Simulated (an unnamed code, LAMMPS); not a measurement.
# Na+ FSI- in dimethoxyethane and ethylene carbonate and a fluorinated ether (TTE) at 310 K (144 atoms): a single point, part 2 of 2

What does DFT give for Na+ FSI- in dimethoxyethane and ethylene carbonate and a fluorinated ether (TTE) at 310 K (144 atoms) as built?

unnamed code; Kohn-Sham DFT, LDA, PAW (set soft_2), plane waves.

The cell: 36 F, 34 C, 22 O, 44 H, 2 N, 4 S and 2 Na. The network of contacts between molecules at the start is that of the classical potential that made the cell. The functional has no dispersion term. The density was typed from a rule of thumb and may lie off the real one at this temperature. Only the Γ point is sampled, in a cell whose shortest periodic width is 12 Å.

So far. Step 3 (Plane-wave single point): The stored curve holds about 538 of the 616 electrons; the rest, give or take the few that broadening carries across the Fermi level, lie in deeper levels below its range.

### Step 3. Plane-wave single point (continued)

Electrostatic potential energy in the ab plane at fractional z = 0.001, with atoms of F and C and H and S and O within 0.2 Å of it. With pseudopotentials it is smooth inside the atoms' cores, unlike the true potential.

Values in eV, 13 rows by 16 columns, each cell a mean:
```
  3   6   4 -17  -4   6   5 -14 -33   1   5   6   5   3  -6 -11
 -3   6   3 -24  -8   5   6  -1 -10   5   6   6   4  -1  -9 -34
  5   6   6   5   5   5   6   6   6   6   6   6   0 -23 -14  -1
  6   6   6   5   5   5   6   6   6   6   6   6   5   2   2   4
  6   6   6   6   6   4 -11  -1   6   6   6   5   0   3   5   5
  5   6   6   6   4  -3 -36 -12   6   6   5   3 -16  -1   3   3
  4   6   6 -17 -34 -32 -33  -3   5   6   5   4   3   1  -6  -3
-17   3   5  -3 -12 -24 -25   0   6   6   5   5   4  -6 -38 -31
-28  -1   3   3   4   3   3   5   6   6   5   5  -5 -40 -16 -12
  5   5   4   5   3  -2   6   6   6   5   5   5   4  -2   4   5
  6   6   6   6   6   3   6   6   4  -2   1   4   5   6   6   6
  6   7   7   7   7   7   6   4  -5 -39 -25 -17   3   5   5   6
  5   6   7   7   7   6   5   0  -9 -12 -14 -26   1   2  -8   3
```
Columns run along a (12.3 Å; values clipped at the 3rd and 97th percentile), rows up along b (12.3 Å). Atoms in or near the plane, at fractional coordinates: F at (0.51, 0.93), C at (0.60, 0.10), F at (0.70, 0.06), C at (0.92, 0.41), F at (0.02, 0.37), F at (0.84, 0.33), H at (0.78, 0.59), S at (0.37, 0.46), O at (0.25, 0.48), F at (0.41, 0.59).

Valence density in the ab plane at fractional z = 0.001, with atoms of F and C and H and S and O within 0.2 Å of it. It is the smooth field of the valence electrons, not physical close to the nuclei.

Ten steps, logarithmic in the rise over the least value, from '0' (0 e/Å³) to '9' (11 e/Å³), each cell a mean:
```
21000134532000025775310111000134443
31001357863100136997310000000123565
53101357863100024774200000001223577
42000134432100001221000000124444566
21000011110000000000000000146665433
00000000000000000000000000134554210
00000000000000000000000000012221100
00000000000001110000000000000000000
10000000000125663100000000122100001
21000000000148996200000001354210112
21000001332247874100000001343211122
10000024776545542100000000122112221
11000136887643442100000000001134442
44210024665544442100000000001245654
88620001222233321000000000125665557
98620000001111110000000000158985446
44210000012221000000000000147874223
00000000124442100000000000012331000
00000000124543100001111100000000000
00000000012221000012332110000000000
00000000000000000023554332100000000
00000000000000000134555677410000000
00000000000000011234555799520012110
00000001100000012444323566310134421
```
Columns run along a (12.3 Å), rows up along b (12.3 Å). Atoms in or near the plane, at fractional coordinates: F at (0.51, 0.93), C at (0.60, 0.10), F at (0.70, 0.06), C at (0.92, 0.41), F at (0.02, 0.37), F at (0.84, 0.33), H at (0.78, 0.59), S at (0.37, 0.46), O at (0.25, 0.48), F at (0.41, 0.59).

Mean Löwdin charges: C +0.23, F -0.25, H +0.21, N -0.83, Na +0.77, O -0.47 e (they miss 1.2 % of the electrons, so they add up to more than the cell's charge).

### Step 4. Structure statistics

Bonds and neighbours are counted at the geometry of the runs.

Density 1.52 g/cm³, 12.84 Å³ an atom.

Pair distribution functions g(r), in bins of 0.2 Å:

```
r (Å)  total   H-H   H-F   H-C   H-O   H-S   H-N
 1.00   1.25  0.00  0.00  8.65  0.00  0.00  0.00
 1.20   1.43  0.00  0.00  9.30  0.00  0.00  0.00
 1.40   2.52  0.00  0.00  0.00  0.00  0.00  0.00
 1.60   0.63  0.81  0.00  0.00  0.00  0.00  0.00
 1.80   0.44  4.47  0.13  0.00  0.00  0.00  0.00
 2.00   0.85  0.60  1.75  0.57  4.62  0.00  0.00
 2.20   1.38  0.34  0.59  2.90  2.14  0.00  0.00
 2.40   1.49  1.46  1.43  0.33  0.64  0.00  0.00
 2.60   0.97  0.69  1.85  1.23  1.33  0.00  0.00
 2.80   0.92  0.89  0.65  0.96  1.15  0.00  0.00
 3.00   0.79  1.26  0.83  0.54  0.94  0.00  0.89
 3.20   0.69  1.13  0.85  0.61  1.03  1.23  0.00
 3.40   0.71  0.71  1.22  0.81  0.66  1.04  0.00
 3.60   0.88  0.82  0.47  1.15  0.70  0.33  0.00
 3.80   0.84  1.23  0.87  0.96  0.48  0.87  1.13
 4.00   0.99  0.81  1.10  1.04  0.57  1.31  2.09
 4.20   0.91  1.25  0.89  0.89  0.82  0.47  0.98
 4.40   0.98  1.54  1.03  0.89  0.94  1.07  0.44
 4.60   1.08  1.08  1.01  1.27  1.08  1.18  1.18
 4.80   1.00  1.03  1.21  0.85  0.99  0.55  1.47
 5.00   1.04  0.85  1.19  1.12  1.03  1.00  1.02
 5.20   1.06  0.73  1.09  1.06  1.10  1.24  1.25
 5.40   0.96  1.23  0.81  0.98  0.88  1.17  0.00
 5.60   1.10  1.05  1.17  1.12  1.11  0.53  1.06
 5.80   1.04  0.73  0.83  1.12  1.13  1.11  0.51
 6.00   1.01  0.79  0.97  0.97  0.78  1.50  0.93
```

Bonds by pair of elements; cutoffs follow the first minimum of g(r), held within bounds set by covalent radii, and pairs that aren't listed don't count as bonded:

```csv
pair A-B,cutoff (Å),bonds,mean length (Å),spread (Å),shortest (Å),B about A,A about B
H-C,1.34,44,1.10,0.031,1.01,1,1.29
F-C,1.62,32,1.36,0.029,1.30,0.889,0.941
F-S,1.98,4,1.58,0.033,1.54,0.111,1
F-Na,2.83,3,2.32,0.074,2.25,0.083,1.5
C-C,1.85,16,1.52,0.032,1.48,0.941,0.941
C-O,1.73,26,1.40,0.06,1.22,0.765,1.18
O-S,1.88,8,1.45,0.016,1.42,0.364,2
O-Na,2.73,7,2.45,0.098,2.33,0.318,3.5
S-N,1.98,4,1.57,0.026,1.52,1,2
```

How many atoms have how many bonded neighbours:

```csv
element,mean,1,2,3,4,6
C,3.94,0,0,2,32,0
F,1.08,33,3,0,0,0
H,1,44,0,0,0,0
N,2,0,2,0,0,0
Na,5,0,0,0,1,1
O,1.86,5,15,2,0,0
S,4,0,0,0,4,0
```

Bond angles, per cent of each kind in bins of 5°:

```
angle (°)  C-C-F  H-C-O  C-C-H  H-C-H  F-C-H
   95–100    0.0    2.8    0.0    0.0   12.5
  100–105    2.5   13.9    6.2   16.7   12.5
  105–110   30.0   33.3   34.4   45.8   50.0
  110–115   57.5   47.2   50.0   25.0   25.0
  115–120   10.0    2.8    9.4   12.5    0.0
```

Bond angles (no mean is given where the spread exceeds 20°):

```csv
angle,count,mean (°),spread (°)
C-C-F,40,111,3
H-C-O,36,109,3.6
C-C-H,32,111,3.5
H-C-H,24,109,4.5
F-C-H,16,107,4.4
```

Bond length by coordination (bonds to H left out):

```
element  coordination  atoms  mean bond length (Å)
      C             3      2                  1.32
      C             4     32                  1.44
      F             1     33                  1.39
      F             2      3                  1.85
     Na             4      1                  2.42
     Na             6      1                  2.41
      O             1      5                  1.45
      O             2     15                  1.56
      O             3      2                  1.82
```

Rings of the network by King's shortest-path rule, up to 12 atoms, one path for each pair of neighbours; H, halogens, alkali and alkaline-earth atoms are left out, and the last column divides by all other atoms, bonded or not:

```
ring size (atoms)  rings  per network atom
                5      2             0.032
```

For some of the pairs, g(r) has its first main peak near 1.8 Å (H-H), 1.1 Å (H-C) and 2.1 Å (H-O). By these cutoffs 94 % of C atoms have 4, 92 % of F atoms have 1, all H atoms have 1 and all N atoms have 2 bonded neighbours. The C-C-F angle averages 111° with a spread of 3°. All rings counted have 5 atoms.

The surroundings of N134, one of the 2 N atoms, nearest first, numbered as they follow in the input and with coordinates relative to it.

```csv
atom,x,y,z,distance (Å),bonds,Löwdin charge (e),Fx,Fy,Fz (eV/Å)
N134,0.00,0.00,0.00,0.00,2,-0.82,0.32,-0.68,1.28
S135,-0.66,0.61,-1.23,1.52,4,2.37,0.77,2.06,-5.68
S139,-0.74,-1.33,0.41,1.57,4,2.39,0.23,-2.46,3.19
F142,-2.08,-0.80,1.04,2.46,1,-0.40,-0.70,0.63,0.14
F138,-0.15,2.16,-1.23,2.49,1,-0.39,-0.39,-1.87,-0.09
O137,-0.12,0.15,-2.52,2.53,1,-0.72,-0.71,0.36,2.17
O141,-0.15,-1.97,1.59,2.54,1,-0.71,-0.15,1.25,-2.17
O136,-2.10,0.76,-1.23,2.55,2,-0.74,-0.27,-0.19,0.57
O140,-1.22,-2.18,-0.64,2.58,1,-0.71,0.43,0.43,-0.42
H102,2.62,-0.95,1.28,3.07,1,0.20,-1.07,-0.42,-0.22
F24,2.34,1.61,1.16,3.07,1,-0.21,-1.17,-1.77,1.16
F68,0.05,2.98,0.76,3.07,1,-0.21,-0.79,0.60,1.32
```

The column of bonds counts only the pairs H-C within 1.34 Å, F-C within 1.62 Å, F-S within 1.98 Å, F-Na within 2.83 Å, C-C within 1.85 Å, C-O within 1.73 Å, O-S within 1.88 Å, O-Na within 2.73 Å, S-N within 1.98 Å; other neighbours, such as metal atoms beside each other in a compound, aren't counted, and periodic images can show an atom twice.

### Step 5. Summary of results

```json
{"free energy per atom": "-394.8611 eV/atom", "pressure": "-1.519 GPa", "r.m.s. force component": "1.047 eV/Å", "gap (highest filled to lowest empty level)": "3.838 eV", "wall time of the 1 DFT run": "36 s"}
```

**Reading.** The highest filled and lowest empty levels differ by 3.84 eV (at Γ alone); a local or semilocal functional tends to put such gaps too low. In a disordered cell it changes from sample to sample and from frame to frame. By these cutoffs 94 % of C atoms have 4, 92 % of F atoms have 1, all H atoms have 1 and all N atoms have 2 bonded neighbours.

**Limits.** The force components of 1.0 eV/Å r.m.s. reflect the temperature of the frame as well as the gap between the generating potential and DFT, above all in bond lengths inside molecules. The pressure of -1.5 GPa is that of one thermal frame, in which the classical model's bond lengths enter as well as the volume, without the kinetic term and with the strain of bonds inside molecules.

Wall times in the study that this comes from, which may hold more runs than are used here (NaH22C17S2NO11F18, 144 atoms), on shared hosts:

| program | run | level | k-mesh | cutoff | hardware | wall time |
| --- | --- | --- | --- | --- | --- | --- |
| unnamed code | SCF and DOS | LDA | 1×1×1 | 420 eV | 8 threads of AMD EPYC 7R43 (Zen 3) | 36 s |

[Logs are printed without paths, hosts, clocks, repeated set-up lines and the standing remarks that a program may print on its own settings, such as how far it seeks lower states.]

[Hosts, paths, dates, database ids (printed as entryN), source tags and the programs' standing remarks are cut or masked in the printed files.]
